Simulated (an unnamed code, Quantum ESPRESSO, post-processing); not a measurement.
# 1T-GeBr2, 1 layer in a field-effect set-up, part 4 of 7

Aim: where the induced charge goes and how the bands change when 1T-GeBr2, 1 layer is doped by a gate.

Quantum ESPRESSO 7.5; plane-wave DFT, PBE, GBRV ultrasoft pseudopotentials; geometry by the unnamed code with PAW datasets.

So far. Step 3 (SCF with pw.x: neutral sheet, no gate): The run needed 13 iterations to bring the estimated error under 1e-07 Ry. Step 6 (Bands along a path: neutral sheet, no gate): Along this path the valence top lies between K and Γ and the conduction bottom at Γ.

## Step 7: SCF with pw.x: charge -0.0187 e against a gate

gate = .true. adds a charged plate at zgate that balances tot_charge; a barrier (block_1 to block_2, block_height) keeps the electrons off it, and dipfield leaves the far side free of field. Negative tot_charge adds electrons. The total energies that the log prints beside a gate are not used here.

Input file g1.in:

```
&control
  prefix = 'g1'
  outdir = './out'
  pseudo_dir = './pseudo'
  calculation = 'scf'
  tprnfor = .true.
  tefield = .true.
  dipfield = .true.
  gate = .true.
/
&system
  ibrav = 0
  nat = 3
  ntyp = 2
  ecutwfc = 40
  ecutrho = 200
  occupations = 'smearing'
  smearing = 'fd'
  degauss = 0.004
  edir = 3
  emaxpos = 0.221842
  eopreg = 0.01
  eamp = 0.0
  zgate = 0.233842
  block = .true.
  block_1 = 0.153207
  block_2 = 0.314477
  block_height = 2.0
  tot_charge = -0.0187
  nbnd = 20
/
&electrons
  conv_thr = 1e-07
  mixing_beta = 0.4
  electron_maxstep = 120
  mixing_mode = 'local-TF'
  startingpot = 'file'
/
ATOMIC_SPECIES
  Br  79.9040  br_pbe_v1.4.uspp.F.UPF
  Ge  72.6300  ge_pbe_v1.4.uspp.F.UPF
CELL_PARAMETERS angstrom
  4.07240298143836 0.00000000000000 -0.00000000000000
  -2.03620149071918 3.52680443637311 -0.00000000000000
  -0.00000000000000 -0.00000000000000 24.80309096350000
ATOMIC_POSITIONS crystal
  Br  0.666666666667 0.333333333333 0.435274237481
  Ge  -0.000000000000 -0.000000000000 0.500000243248
  Br  0.333333333333 0.666666666667 0.564725519271
K_POINTS automatic
  12 12 1 0 0 0
```

Launch:

```
$ cp -r out/g0.save out/g1.save
$ OMP_NUM_THREADS=1 mpirun -n 4 pw.x -nk 4 -in g1.in > g1.out
```

Log:

```text
[banner, memory and clock lines left out]
Program PWSCF v.7.5 starts
[citation notice left out]

[...]
Message from routine setup:
[...]
bravais-lattice index     =            0
     lattice parameter (alat)  =       7.6957  a.u.
     unit-cell volume          =    2404.0004 (a.u.)^3
     number of atoms/cell      =            3
     number of atomic types    =            2
     number of electrons       =        28.02
     number of Kohn-Sham states=           20
     kinetic-energy cutoff     =      40.0000  Ry
     charge density cutoff     =     200.0000  Ry
     scf convergence threshold =      1.0E-07
     mixing beta               =       0.4000
     number of iterations used =            8  local-TF  mixing
     Exchange-correlation=  SLA  PW   PBX  PBC
                           (   1   4   3   4   0   0   0)

[...]
PseudoPot. # 1 for Br read from file:
     ./pseudo/br_pbe_v1.4.uspp.F.UPF
     Pseudo is Ultrasoft + core correction, Zval =  7.0
     Generated by new atomic code, or converted to UPF format
     Using radial grid of  879 points,  6 beta functions with:
                l(1) =   0
                l(2) =   0
                l(3) =   1
                l(4) =   1
                l(5) =   2
                l(6) =   2
     Q(r) pseudized with  8 coefficients,  rinner =    1.100   1.100   1.100
                                                       1.100   1.100

     PseudoPot. # 2 for Ge read from file:
     ./pseudo/ge_pbe_v1.4.uspp.F.UPF
     Pseudo is Ultrasoft + core correction, Zval = 14.0
     Generated by new atomic code, or converted to UPF format
     Using radial grid of  873 points,  6 beta functions with:
                l(1) =   0
                l(2) =   0
                l(3) =   1
                l(4) =   1
                l(5) =   2
                l(6) =   2
     Q(r) pseudized with  8 coefficients,  rinner =    1.400   1.400   1.400
                                                       1.400   1.400

     atomic species   valence    mass     pseudopotential
     Br                7.00    79.90400     Br( 1.00)
     Ge               14.00    72.63000     Ge( 1.00)

      6 Sym. Ops. (no inversion) found

                                    s                        frac. trans.

      isym =  1     identity

 cryst.   s( 1) = (     1          0          0      )
                  (     0          1          0      )
                  (     0          0          1      )

 cart.    s( 1) = (  1.0000000  0.0000000  0.0000000 )
                  (  0.0000000  1.0000000  0.0000000 )
                  (  0.0000000  0.0000000  1.0000000 )

      isym =  2     120 deg rotation - cryst. axis [0,0,1]

 cryst.   s( 2) = (     0          1          0      )
                  (    -1         -1          0      )
                  (     0          0          1      )

 cart.    s( 2) = ( -0.5000000 -0.8660254  0.0000000 )
                  (  0.8660254 -0.5000000  0.0000000 )
                  (  0.0000000  0.0000000  1.0000000 )

      isym =  3     120 deg rotation - cryst. axis [0,0,-1]

 cryst.   s( 3) = (    -1         -1          0      )
                  (     1          0          0      )
                  (     0          0          1      )

 cart.    s( 3) = ( -0.5000000  0.8660254  0.0000000 )
                  ( -0.8660254 -0.5000000  0.0000000 )
                  (  0.0000000  0.0000000  1.0000000 )

      isym =  4     inv. 180 deg rotation - cart. axis [1,0,0]

 cryst.   s( 4) = (    -1          0          0      )
                  (     1          1          0      )
                  (     0          0          1      )

 cart.    s( 4) = ( -1.0000000  0.0000000  0.0000000 )
                  (  0.0000000  1.0000000  0.0000000 )
                  (  0.0000000  0.0000000  1.0000000 )

      isym =  5     inv. 180 deg rotation - cryst. axis [0,1,0]

 cryst.   s( 5) = (     1          1          0      )
                  (     0         -1          0      )
                  (     0          0          1      )

 cart.    s( 5) = (  0.5000000  0.8660254  0.0000000 )
                  (  0.8660254 -0.5000000  0.0000000 )
                  (  0.0000000  0.0000000  1.0000000 )

      isym =  6     inv. 180 deg rotation - cryst. axis [1,1,0]

 cryst.   s( 6) = (     0         -1          0      )
                  (    -1          0          0      )
                  (     0          0          1      )

 cart.    s( 6) = (  0.5000000 -0.8660254  0.0000000 )
                  ( -0.8660254 -0.5000000  0.0000000 )
                  (  0.0000000  0.0000000  1.0000000 )

[...]
number of k points=    19  Fermi-Dirac smearing, width (Ry)=  0.0040
[...]
Dense  grid:   114805 G-vectors     FFT dimensions: (  36,  36, 216)

     Smooth grid:    82233 G-vectors     FFT dimensions: (  32,  32, 192)

     Adding charged plate to compensate the charge of the system - add_gatefield
     see PRB 89, 245406 (2014), works only for 2D systems perpendicular to z
                                i.e. 3rd lattice vector is (0,0,c)

        prefactor of the potential in [Ha a.u.]:    -0.002291
               position of the gate within cell:     0.23384
         ion-gate + gate-gate contribution to the total energy:    -1.161164
                         gate-gate contribution:     0.000335

[...]
Dipole               -0.1375 Ry au,         -0.3495 Debye
[...]
total energy              =    -308.47879942 Ry
     estimated scf accuracy    <       0.00000743 Ry

     iteration #  7     ecut=    40.00 Ry     beta= 0.40
[...]
[...]
------------------
[...]
negative rho (up, down):  5.643E-04 0.000E+00

[...]
Dipole               -0.1467 Ry au,         -0.3729 Debye
[...]
total energy              =    -308.47878681 Ry
     estimated scf accuracy    <       0.00000569 Ry

     iteration #  8     ecut=    40.00 Ry     beta= 0.40
[...]
[...]
------------------
[...]
negative rho (up, down):  4.573E-04 0.000E+00

[...]
Dipole               -0.1502 Ry au,         -0.3817 Debye
[...]
total energy              =    -308.47878652 Ry
     estimated scf accuracy    <       0.00000161 Ry

     iteration #  9     ecut=    40.00 Ry     beta= 0.40
[...]
[...]
------------------
[...]
negative rho (up, down):  2.771E-04 0.000E+00

[...]
Dipole               -0.1546 Ry au,         -0.3930 Debye
[...]
total energy              =    -308.47878568 Ry
     estimated scf accuracy    <       0.00000121 Ry

     iteration # 10     ecut=    40.00 Ry     beta= 0.40
[...]
[...]
------------------
[...]
negative rho (up, down):  1.649E-04 0.000E+00

[...]
Dipole               -0.1563 Ry au,         -0.3972 Debye
[...]
total energy              =    -308.47878578 Ry
     estimated scf accuracy    <       0.00000017 Ry

     iteration # 11     ecut=    40.00 Ry     beta= 0.40
[...]
[...]
------------------
[...]
negative rho (up, down):  8.731E-05 0.000E+00

[...]
Dipole               -0.1572 Ry au,         -0.3996 Debye
[...]
End of self-consistent calculation

          k = 0.0000 0.0000 0.0000 ( 10313 PWs)   bands (ev):

   -28.0097 -28.0097 -28.0061 -28.0054 -28.0054 -18.3416 -17.8366 -10.6111
    -5.5595  -5.3944  -5.3944  -5.2549  -5.2549  -4.5858  -1.7114  -0.5029
    -0.5029   2.0356   2.5646   3.1863

     occupation numbers
     1.0000   1.0000   1.0000   1.0000   1.0000   1.0000   1.0000   1.0000
     1.0000   1.0000   1.0000   1.0000   1.0000   1.0000   0.8833   0.0000
     0.0000   0.0000   0.0000   0.0000

          k = 0.0000 0.0962 0.0000 ( 10297 PWs)   bands (ev):

   -28.0099 -28.0095 -28.0059 -28.0055 -28.0054 -18.3125 -17.8226 -10.6333
    -5.7859  -5.5498  -5.5442  -5.4143  -5.1911  -4.3414  -1.4660  -0.5595
    -0.4264   2.1350   2.6565   3.3268

     occupation numbers
     1.0000   1.0000   1.0000   1.0000   1.0000   1.0000   1.0000   1.0000
     1.0000   1.0000   1.0000   1.0000   1.0000   1.0000   0.0769   0.0000
     0.0000   0.0000   0.0000   0.0000

[...]
the Fermi energy is    -1.6012 ev

!    total energy              =    -308.47878581 Ry
     estimated scf accuracy    <       0.00000006 Ry
     smearing contrib. (-TS)   =      -0.00011130 Ry
     internal energy E=F+TS    =    -308.47867451 Ry

     The total energy is F=E-TS. E is the sum of the following terms:
     one-electron contribution =   -1177.52444906 Ry
     hartree contribution      =     598.87957931 Ry
     xc contribution           =    -110.39245760 Ry
     ewald contribution        =     381.71968726 Ry
     electric field correction =       0.00012921 Ry
     gate field correction     =      -1.16116364 Ry

     convergence has been achieved in  11 iterations

     negative rho (up, down):  8.731E-05 0.000E+00

     Forces acting on atoms (cartesian axes, Ry/au):

     atom    1 type  1   force =     0.00000000   -0.00000000   -0.00004656
     atom    2 type  2   force =     0.00000000   -0.00000000    0.00129991
     atom    3 type  1   force =     0.00000000    0.00000000   -0.00125334
     The non-local contrib.  to forces
     atom    1 type  1   force =     0.00000000   -0.00000000   -0.02386916
     atom    2 type  2   force =     0.00000000    0.00000000    0.00677054
     atom    3 type  1   force =     0.00000000    0.00000000    0.02481950
     The ionic contribution  to forces
     atom    1 type  1   force =    -0.00000000    0.00000000  -26.29452002
     atom    2 type  2   force =     0.00000000    0.00000000    0.00006001
     atom    3 type  1   force =     0.00000000   -0.00000000   26.29446001
     The local contribution  to forces
     atom    1 type  1   force =    -0.00000000    0.00000000   26.30678539
     atom    2 type  2   force =     0.00000000    0.00000000   -0.05751121
     atom    3 type  1   force =     0.00000000   -0.00000000  -26.36238233
     The core correction contribution to forces
     atom    1 type  1   force =     0.00000000   -0.00000000   -0.01858678
     atom    2 type  2   force =     0.00000000   -0.00000000   -0.00022686
     atom    3 type  1   force =    -0.00000000    0.00000000    0.01959534
     The Hubbard contrib.    to forces
     atom    1 type  1   force =     0.00000000    0.00000000    0.00000000
     atom    2 type  2   force =     0.00000000    0.00000000    0.00000000
     atom    3 type  1   force =     0.00000000    0.00000000    0.00000000
     The SCF correction term to forces
     atom    1 type  1   force =     0.00000000   -0.00000001   -0.00043801
     atom    2 type  2   force =     0.00000000   -0.00000000   -0.00072785
     atom    3 type  1   force =    -0.00000000    0.00000000   -0.00002447

     Gate contribution to forces:
     atom    1 type  1   force =     0.00000000    0.00000000    0.01915105
     atom    2 type  2   force =     0.00000000    0.00000000    0.02999865
     atom    3 type  1   force =     0.00000000    0.00000000    0.01084765

     Total force =     0.001806     Total SCF correction =     0.000850
     SCF correction compared to forces is large: reduce conv_thr to get better values

[...]
```

Hardware: 4 MPI ranks of Intel Xeon 6975P-C (Granite Rapids), shared host.

Read from the output:

| Item | Value |
| --- | --- |
| Fermi energy | -1.601 eV |

Routines nest. By routine:

```tsv
routine	calls
PWSCF	1
electrons	1
c_bands	11
cegterg	55
h_psi	398
vloc_psi	398
fftw	7496
sum_band	11
mix_rho	11
init_run	1
addusdens	11
newd	12
ffts	1253
sum_band:loo	11
```

The run needed 11 iterations to bring the estimated error under 1e-07 Ry.

## Step 8: Valence density

Input file g1.rho.in:

```
&inputpp
  prefix = 'g1'
  outdir = './out'
  filplot = 'g1.rho.dat'
  plot_num = 0
/
```

Launch:

```
$ OMP_NUM_THREADS=1 mpirun -n 4 pp.x -in g1.rho.in > g1.rho.out
```

Read from the output:

- electrons by integration: 28.02 e

The density integrates to 28.019 electrons, as the 28.02 of the input ask.

## Step 9: Electrostatic potential

The potential should show the barrier, the kink at the plate, the step of the dipole correction and a flat far side.

Input file g1.pot.in:

```
&inputpp
  prefix = 'g1'
  outdir = './out'
  filplot = 'g1.pot.dat'
  plot_num = 11
/
```

Launch:

```
$ OMP_NUM_THREADS=1 mpirun -n 4 pp.x -in g1.pot.in > g1.pot.out
```

Log:

```text
[banner, memory and clock lines left out]
Program POST-PROC v.7.5 starts
[citation notice left out]

[...]
./out/g1.save/

[...]
negative rho (up, down):  8.731E-05 0.000E+00

     Adding external electric field

     Computed dipole along edir(3) :
        Dipole               -0.1572 Ry au,         -0.3996 Debye
        Dipole field         -0.0008 Ry au,

        Potential amp.        0.0763 Ry
        Total length         46.4023 bohr

     Calling punch_plot, plot_num =  11

     Adding external electric field

     Computed dipole along edir(3) :
        Dipole               -0.1572 Ry au,         -0.3996 Debye
        Dipole field         -0.0008 Ry au,

        Potential amp.        0.0763 Ry
        Total length         46.4023 bohr

     Writing data to file  g1.pot.dat
     Message from routine chdens:
     namelist plot not found or invalid, exiting
```

Hardware: 4 MPI ranks.

Electrostatic potential energy of an electron, with the sawtooth; zero at the Fermi level. Table of potential energy, planar mean by z:

z (Å), potential energy, planar mean (eV) and a bar from the least value:
```
      0.0        4.2 ########
      0.5        4.2 ########
      1.0        4.2 ########
      1.5        4.2 ########
      2.0        4.2 ########
      2.5        4.2 ########
      3.0        4.2 ########
      3.5        4.2 ########
      4.0       26.1 ##########################
      4.5       31.4 ##############################
      5.0       31.4 ##############################
      5.5       31.3 ##############################
      6.0       30.4 #############################
      6.5       30.5 #############################
      7.0       30.6 #############################
      7.5       29.8 #############################
      8.0        3.6 ########
      8.5        3.7 ########
      9.0        3.8 ########
      9.5        3.3 ########
     10.0        0.9 ######
     10.5        2.3 #######
     11.0        3.4 ########
     11.5       -3.3 ##
     12.0       -5.4 #
     12.5       -6.4 
     13.0       -4.0 ##
     13.5       -2.7 ###
     14.0        5.9 ##########
     14.5       -0.6 #####
     15.0        2.5 #######
     15.5        3.8 ########
     16.0        4.1 ########
     16.5        4.2 ########
     17.0        4.2 ########
     17.5        4.2 ########
     18.0        4.2 ########
     18.5        4.2 ########
     19.0        4.2 ########
     19.5        4.2 ########
     20.0        4.2 ########
     20.5        4.2 ########
     21.0        4.2 ########
     21.5        4.2 ########
     22.0        4.2 ########
     22.5        4.2 ########
     23.0        4.2 ########
     23.5        4.2 ########
     24.0        4.2 ########
     24.5        4.2 ########
```

## Step 10: Induced charge

Planar mean against z:

```tsv
z (Å)	planar mean (e/Å³)
5	-3.2e-8
6	-6.3e-7
7	-1.3e-5
8	-4.7e-5
9	2.4e-4
10	8.6e-4
11	2.8e-4
12	-1.2e-4
13	9.4e-5
14	5.2e-5
15	-3.8e-5
16	-1.6e-6
17	6.1e-7
18	1.3e-7
19	2.0e-8
```

Table of running integral, electrons below z by z:

z (Å), running integral, electrons below z (e/Å²) and a bar from the least value:
```
        5    0.00000 #
        6    0.00000 #
        7    0.00000 #
        8   -0.00005 
        9    0.00002 #
       10    0.00067 ################
       11    0.00114 ##########################
       12    0.00130 #############################
       13    0.00118 ###########################
       14    0.00134 ##############################
       15    0.00131 ##############################
       16    0.00130 #############################
       17    0.00130 #############################
       18    0.00130 #############################
       19    0.00130 #############################
       20    0.00130 #############################
       21    0.00130 #############################
       22    0.00130 #############################
       23    0.00130 #############################
       24    0.00130 #############################
```

(Continued in part 5 of 7.)

[Logs are printed without paths, hosts, clocks, repeated set-up lines and the standing remarks that a program may print on its own settings, such as how far it seeks lower states.]

[Hosts, paths, dates, database ids (printed as entryN), source tags and the programs' standing remarks are cut or masked in the printed files.]

[Maps of the electrostatic potential energy from the unnamed code leave out the sawtooth potential of an applied field or a dipole correction, so their vacuum need not be flat; planar profiles and work functions include it.]
